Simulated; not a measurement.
# Simulated STM of Fe monolayer on Mo(110), started ferromagnetic, part 3 of 3

Aim: Tersoff-Hamann images and vacuum spectra of Fe monolayer on Mo(110), started ferromagnetic.

Plane-wave DFT, PBE, built-in PAW (the session's first sound run).

So far. Step 2 (Relaxing the slab): The work function of the upper face is 4.23 eV.

### 3. Band densities for the images (continued)

Level of this step: plane-wave DFT, PBE, built-in PAW; Tersoff-Hamann images.

Table of spin polarisation of the vacuum states at 4 A by energy, zero at the Fermi level:

```
energy (eV)  mean over the cell  over the first top atom  over the second top atom  over Fe (atom 9)  over Mo (atom 7)
      -1.90               0.433                    0.431                     0.431             0.431             0.411
      -1.70               0.268                    0.291                     0.291             0.291             0.238
      -1.50               0.284                    0.335                     0.335             0.335             0.249
      -1.30               0.484                    0.515                     0.515             0.515             0.458
      -1.10             -0.0606                  -0.0173                   -0.0173           -0.0173           -0.0905
      -0.90              0.0956                    0.140                     0.140             0.140            0.0650
      -0.70              -0.374                   -0.336                    -0.336            -0.336            -0.409
      -0.50             -0.0835                  -0.0367                   -0.0367           -0.0367            -0.125
      -0.30              -0.192                   -0.154                    -0.154            -0.154            -0.222
      -0.10              -0.101                  -0.0688                   -0.0688           -0.0688            -0.120
      -0.05              -0.212                   -0.188                    -0.188            -0.188            -0.224
       0.05              0.0506                   0.0753                    0.0753            0.0753            0.0455
       0.10              0.0932                    0.109                     0.109             0.109            0.0877
       0.30              -0.266                   -0.262                    -0.262            -0.262            -0.267
       0.50             -0.0967                  -0.0963                   -0.0963           -0.0963           -0.0944
       0.70              -0.130                   -0.131                    -0.131            -0.131            -0.127
       0.90              -0.243                   -0.244                    -0.244            -0.244            -0.244
       1.10              -0.324                   -0.328                    -0.328            -0.328            -0.322
       1.30               0.119                    0.103                     0.103             0.103             0.131
       1.50               0.266                    0.242                     0.242             0.242             0.283
       1.70             -7.7e-4                  -0.0142                   -0.0142           -0.0142            0.0113
       1.90               0.202                    0.194                     0.194             0.194             0.210
```

States from 0 to 0.5 eV. Planar mean of the window's density against height over the top atom:

```
height over the top atom (Å)  planar mean of the window's density (e/Å³)
                        1.50                                     0.00895
                        1.75                                     0.00591
                        2.00                                     0.00380
                        2.25                                     0.00240
                        2.50                                     0.00151
                        2.75                                      9.4e-4
                        3.00                                      5.8e-4
                        3.25                                      3.6e-4
                        3.50                                      2.2e-4
                        3.75                                      1.3e-4
                        4.00                                      7.9e-5
                        4.25                                      4.8e-5
                        4.50                                      2.8e-5
                        4.75                                      1.7e-5
                        5.00                                      1.0e-5
                        5.25                                      5.9e-6
                        5.50                                      3.5e-6
                        5.75                                      2.1e-6
                        6.00                                      1.2e-6
                        6.25                                      7.2e-7
                        6.50                                      4.3e-7
                        6.75                                      2.5e-7
                        7.00                                      1.5e-7
```

Projected DOS per atom over height of the atomic layer and energy from the Fermi level. Layers: Mo2 Mo2 Mo2 Mo2 Fe2 from below.

Ten even steps from '0' (0.30 states/eV) to '9' (2.49 states/eV), each cell a mean:
```
22210
34440
67771
75573
55555
55446
43325
42224
31123
30115
41117
51226
62437
54549
43439
65448
57646
13343
45353
36462
04440
03430
```
Columns: height of the atomic layer (Å) from 8.5 to 17.2 (not evenly spaced); rows upwards: energy from the Fermi level (eV) from -4.97 to 3.15.

Spin density in the ca plane at fractional y = 0.000, with atoms of Mo and Fe within 0.2 Å of it.

Ten even steps from '0' (-0.1 e/Å³) to '9' (4.4 e/Å³), each cell a mean:
```
00000000000000000000000266200000000000000000
00000000000000000000000011000000000000000000
00000000000000000000000000000000000000000000
00000000000000000000000000000000000000000000
00000000000000000000000000000000000000000000
00000000000000000000000000000000000000000000
00000000000000000000000000000000000000000000
00000000000000000000000000000000000000000000
00000000000000000000000000000000000000000000
00000000000000000000000000000000000000000000
00000000000000000000000133100000000000000000
00000000000000000000000299300000000000000000
```
Columns run along c (16.0 Å, from fractional 0.32 to 0.94 of the cell), rows up along a (4.5 Å). Atoms in or near the plane, at fractional coordinates: Mo at (0.33, 0.00), Mo at (0.42, 0.50), Mo at (0.50, 0.00), Mo at (0.59, 0.50), Fe at (0.67, 0.00).

Band density in the ca plane at fractional y = 0.000, with atoms of Mo and Fe within 0.2 Å of it.

Values in units of 1e-2 Å⁻³, 7 rows by 16 columns, each cell a mean:
```
2.1 0.6 0.1 0.2 0.9 0.7 0.2 0.2 2.1 3.6 0.2 0.0 0.0 0.0 0.0 0.0
0.5 0.2 0.3 0.2 0.3 0.3 0.2 0.3 0.3 0.5 0.2 0.0 0.0 0.0 0.0 0.0
0.3 0.3 0.9 0.5 0.2 0.2 0.6 0.8 0.3 0.3 0.2 0.0 0.0 0.0 0.0 0.0
0.3 0.5 1.2 0.8 0.2 0.2 1.0 1.2 0.3 0.3 0.1 0.0 0.0 0.0 0.0 0.0
0.4 0.3 0.7 0.3 0.2 0.2 0.4 0.6 0.3 0.3 0.2 0.0 0.0 0.0 0.0 0.0
0.9 0.3 0.2 0.1 0.4 0.3 0.2 0.3 0.4 0.8 0.2 0.0 0.0 0.0 0.0 0.0
2.3 0.8 0.1 0.2 1.0 0.8 0.2 0.2 3.4 5.8 0.2 0.0 0.0 0.0 0.0 0.0
```
Columns run along c (16.0 Å, from fractional 0.32 to 0.94 of the cell), rows up along a (4.5 Å). Atoms in or near the plane, at fractional coordinates: Mo at (0.33, 0.00), Mo at (0.42, 0.50), Mo at (0.50, 0.00), Mo at (0.59, 0.50), Fe at (0.67, 0.00).

Band density in the ca plane at fractional y = 0.000, with atoms of Mo and Fe within 0.2 Å of it.

Ten steps, logarithmic in the rise over the least value, from '0' (0.00 × 1e-1 Å⁻³) to '9' (8.67 × 1e-1 Å⁻³), each cell a mean:
```
55542100112344332111222688632100000000000000
44421101111133211111111245321100000000000000
32211111111112111112211123221100000000000000
22111222211111111123321122221100000000000000
22112233321111111234432112221100000000000000
22112344431111111344442112221100000000000000
22112334431111111344432112221100000000000000
22111233321111111233321112221100000000000000
32111122111111111122211122221100000000000000
33321111111123211111111233321100000000000000
45531100111234321111212477432100000000000000
55542100112444432111223799732100000000000000
```
Columns run along c (16.0 Å, from fractional 0.32 to 0.94 of the cell), rows up along a (4.5 Å). Atoms in or near the plane, at fractional coordinates: Mo at (0.33, 0.00), Mo at (0.42, 0.50), Mo at (0.50, 0.00), Mo at (0.59, 0.50), Fe at (0.67, 0.00).

By hand: a state at energy E under a flat barrier decays with κ = 0.512 √(barrier in eV) Å⁻¹. For the window at +0.1 V the mean barrier is 4.23 − (+0.05) = 4.18 eV, so κ = 1.05 Å⁻¹ for states at the zone centre; the fit gives 1.14 Å⁻¹. It is larger, as for states with momentum along the surface, which decay faster.

Over the biases and setpoints the corrugation runs from 0.013 to 0.035 Å.

### 4. A changed input

A run with a changed input: it repeats the earlier run that gave the images with kpoints.mp_grid.grid from [14, 20, 1] to [4, 5, 1]; its output block differs too.

The input, input.yaml:

```yaml
crystal:
  lattice:
    - [4.4547727215, 0.0, 0.0]
    - [0.0, 3.15, 0.0]
    - [0.0, 0.0, 25.718626612]
  atoms:
    - { symbol: Mo, position: [0.0, 0.0, 0.330499763] }
    - { symbol: Mo, position: [0.5, 0.5, 0.330499763] }
    - { symbol: Mo, position: [0.0, 0.5, 0.4171057235] }
    - { symbol: Mo, position: [0.5, 0.0, 0.4171057235] }
    - { symbol: Mo, position: [0.0, 0.0, 0.5042365841] }
    - { symbol: Mo, position: [0.5, 0.5, 0.5042365841] }
    - { symbol: Mo, position: [0.0, 0.5, 0.5915547913] }
    - { symbol: Mo, position: [0.5, 0.0, 0.5915547913] }
    - { symbol: Fe, position: [0.0, 0.0, 0.6671405035], spin: 3.0 }
    - { symbol: Fe, position: [0.5, 0.5, 0.6671405035], spin: 3.0 }
magnetization:
  spin_polarized: true
kpoints:
  mp_grid: { grid: [4, 5, 1] }
hamiltonian:
  xc: pbe
scf:
  occupations: { method: fermi_dirac, width: 0.05 }
  convergence: { dr2_threshold: 1.0e-09 }
  n_extra_bands: 22
efield:
  axis: 3
  dipole_correction: true
  ramp_position: 0.97
  ramp_width: 0.06
output:
  band_densities: [{ e_range: [-0.5, 0] }, { e_range: [0, 0.5] }]
  write_potential: true
  write_density: true
  volumetric_format: npy
```

The run is started by

```console
$ dft run input.yaml --threads 4 --pin off --max-ram 6144MiB --backend cpu --events-out ev --progress --plain --runs-dir out
```

Numbers of over 12 decimals in the logs are rounded to 6 here.

Output:

```text
[...]
Crystal: 10 atoms, lattice volume = 360.898 Å³
Basis set: ecut = 420 eV, 7065 PW (Γ)
Bands: 94, of which v1, the nominal top of the filled ones, is band 72 counted from 1 (71 counted from 0)
Symmetry: 8 space group operations
k-points: 9 of 20
[...]
Starting moments: Σ|m| = 6 μB on 2 of 10 sites
[...]
SCF iter   1: F=—  HF=-48609.254315 eV  |F-HF|=—  |Δ(HF+E_count)|=         —  Δρ=3.38e-2 (↑3.27e-2 ↓3.38e-2)  dr2=6.04e1  dr2_m=1.16e-1  M=5.098 μB ∫|m|=5.755 μB  β_m=1.00  ethr=3.10e-3  p=-0.000 e·Å  D=-1.62e-6 V/Å  ΔV_dip=0.00 eV  dr2_dipole=1.52e1  V_vac-E_F(+/−)=6.43/6.43 eV  ⟨swp⟩=7.8  Hψ=7380  notcnv=0  defer=22
[...]
SCF iter  17: F=-48604.135462 eV  HF=-48604.135462 eV  |F-HF|=2.55e-10  |Δ(HF+E_count)|=   1.15e-9  Δρ=7.03e-8 (↑3.21e-8 ↓7.03e-8)  dr2=4.61e-11  dr2_m=4.24e-12  M=4.720 μB ∫|m|=5.867 μB  ethr=1.00e-12  p=0.018 e·Å  D=9.10e-3 V/Å  ΔV_dip=-0.23 eV  dr2_dipole=1.04e-11  V_vac-E_F(+/−)=4.31/4.55 eV  ⟨swp⟩=9.5  Hψ=5875  notcnv=0
SCF 1 converged in 17 iterations: F = -48604.135462 eV  dr2 = 4.61e-11
[...]
SCF converged after 17 iterations
Magnetization: 4.7204 μB (74.3602 up, 69.6398 down)
Absolute magnetization: 5.8748 μB (∫|ρ↑−ρ↓|, with the PAW one-centre terms)
[...]
Per-site moments (μB) at R_I (Å): [(-0.013666, 1.125292), (-0.013666, 1.125292), (-0.00294804, 1.125292), (-0.00294804, 1.125292), (-0.010806, 1.125292), (-0.010806, 1.125292), (-0.124367, 1.032042), (-0.124367, 1.032042), (2.522303, 1.032042), (2.522303, 1.032042)]
Free energy (F): -48604.135462 eV
[...]
Internal energy: -48604.077409 eV  (E = F + TS)
E sigma→0 (E₀):  -48604.106436 eV
Entropy (-TS):   -0.058054 eV (-5.805 meV/atom)
Fermi energy:    5.947719 eV
Dipole field:    D = 0.009105 V/Å  (p = 0.018160 e·Å, saw-weighted, corrected)
Work function:   Φ+ = 4.3122 eV   Φ− = 4.5463 eV
[...]
--- Band table (eV; the first three rows and the last of 18) ---
  k-point 0 ↑: bands = [... 68 lower, 5.0405, 5.2560, 5.2761, 5.3176, 6.1286, 6.4290, 6.5958, 6.6906, ... 18 higher]
  k-point 1 ↑: bands = [... 68 lower, 4.6180, 4.7332, 5.1146, 5.3119, 5.4941, 6.0023, 6.3558, 6.7242, ... 18 higher]
  k-point 2 ↑: bands = [... 68 lower, 4.5353, 4.6352, 4.8222, 4.9250, 5.2496, 5.4250, 5.6398, 5.7162, ... 18 higher]
  k-point 8 ↓: bands = [... 68 lower, 6.6791, 6.6791, 6.9302, 6.9302, 7.1802, 7.1802, 7.3558, 7.3558, ... 18 higher]
--- Band densities, each state counted as filled ---
  window                                       electrons  max residual (eV)  cut levels
  e_range: [-0.5, 0]                 2.200000 + 3.200000             2.8e-6           0
  e_range: [0, 0.5]                  2.200000 + 2.500000             9.8e-6           0
```

It took 19 s on 4 threads of Intel Xeon Platinum 8488C (Sapphire Rapids), shared host; peak memory 1.4 GiB.

```
                                                     quantity  this run  earlier run  difference
                               work function, upper face (eV)     4.312        4.230       0.083
                               work function, lower face (eV)     4.546        4.615      -0.068
                                dipole along the normal (e·Å)   0.01816      0.02987      -0.012
                                            total moment (μB)     4.720        4.708       0.013
                               decay constant at -0.5 V (Å⁻¹)     1.155        1.130       0.025
               corrugation at -0.5 V, setpoint from 3.5 Å (Å)   0.02942      0.01817       0.011
corrugation at -0.5 V, setpoint from 3.5 Å, polarised tip (Å)   0.01189     0.002075      0.0098
                               decay constant at +0.5 V (Å⁻¹)     1.040        1.014       0.026
               corrugation at +0.5 V, setpoint from 3.5 Å (Å)   0.01435      0.01377      5.8e-4
```

What moves beyond 0.01 in its unit (for the dipole 0.5 % and 5e-5 e·Å, for corrugations under 0.1 Å a tenth of their size): dipole along the normal (-0.0117 e·Å), work function, upper face (+0.0827 eV), work function, lower face (-0.0683 eV), corrugation at -0.5 V, setpoint from 3.5 Å (+0.0113 Å) and corrugation at -0.5 V, setpoint from 3.5 Å, polarised tip (+0.00981 Å), among others.

The change shows in the results, which are not taken further.

### 5. A changed input

Another changed input: it repeats the earlier run that gave the images with total_charge to 1 and accuracy to high; its output block differs too.

Edit input.yaml of step 4 so:

```diff
@@ -19,3 +19,3 @@
 kpoints:
-  mp_grid: { grid: [4, 5, 1] }
+  mp_grid: { grid: [14, 20, 1] }
 hamiltonian:
@@ -36 +36,3 @@
   volumetric_format: npy
+total_charge: 1
+accuracy: high
```

Output:

```text
Error: efield: with total_charge ≠ 0 without external_charges — the saw-weighted dipole of a charged cell depends on the ramp position (the isolated-slab reference a dipole correction restores does not exist for a charged slab), so the field energy is ill-defined under the jellium convention; neutralise the cell or drop the efield: block, which crystal.periodic lets a charged slab do
```

Run time: 0.02 s. Hardware: 4 threads; peak memory 0.044 GiB.

The input was rejected at the start.

The program's message: “Error: efield: with total_charge ≠ 0 without external_charges — the saw-weighted dipole of a charged cell depends on the ramp position (the isolated-slab reference a dipole correction restores does no …”

### 6. Summary of results

```json
{"work function": "4.23 eV", "filled states, sample bias -0.1 V, setpoint the mean density at 3.5 Å": "corrugation 0.013 Å, highest 1.2 Å off the nearest upper atom (Fe)", "filled states, sample bias -0.5 V, setpoint the mean density at 3.5 Å": "corrugation 0.018 Å, highest over Mo", "filled states, sample bias -1 V, setpoint the mean density at 3.5 Å": "corrugation 0.035 Å, highest over Mo", "empty states, sample bias +0.1 V, setpoint the mean density at 3.5 Å": "corrugation 0.023 Å, highest 1.0 Å off the nearest upper atom (Fe)", "empty states, sample bias +0.5 V, setpoint the mean density at 3.5 Å": "corrugation 0.014 Å, highest 0.7 Å off the nearest upper atom (Fe)", "empty states, sample bias +1 V, setpoint the mean density at 3.5 Å": "corrugation 0.019 Å, highest over Fe"}
```

What this shows: The bright spots lie over a site between the upper atoms or, by bias and height, over Mo in the filled states and over a point to the side of Fe or, by bias and height, over Fe in the empty states, with corrugations from 0.013 to 0.035 Å. Between 3 and 5 Å the density falls as exp(−2κz) with κ from 0.99 to 1.16 Å⁻¹, so the current drops by a factor of 7.3 to 10 per ångström. A spin-polarised tip changes the corrugation; over all biases run the largest change is from 0.035 to 0.012 Å. Windows of 0.1 eV or less hold few states of the mesh, so their images are sensitive to sampling. The Tersoff-Hamann model takes an s-wave tip and leaves out forces between tip and sample. The in-plane cell was held at the value typed in, not relaxed. The magnetic order is the one reached from the typed start; other orders were not compared. Spin-orbit coupling is left out, which matters for the bands of elements this heavy.

[Logs are printed without paths, hosts, clocks, repeated set-up lines and the standing remarks that a program may print on its own settings, such as how far it seeks lower states.]

[Hosts, paths, dates, database ids (printed as entryN), source tags and the programs' standing remarks are cut or masked in the printed files.]
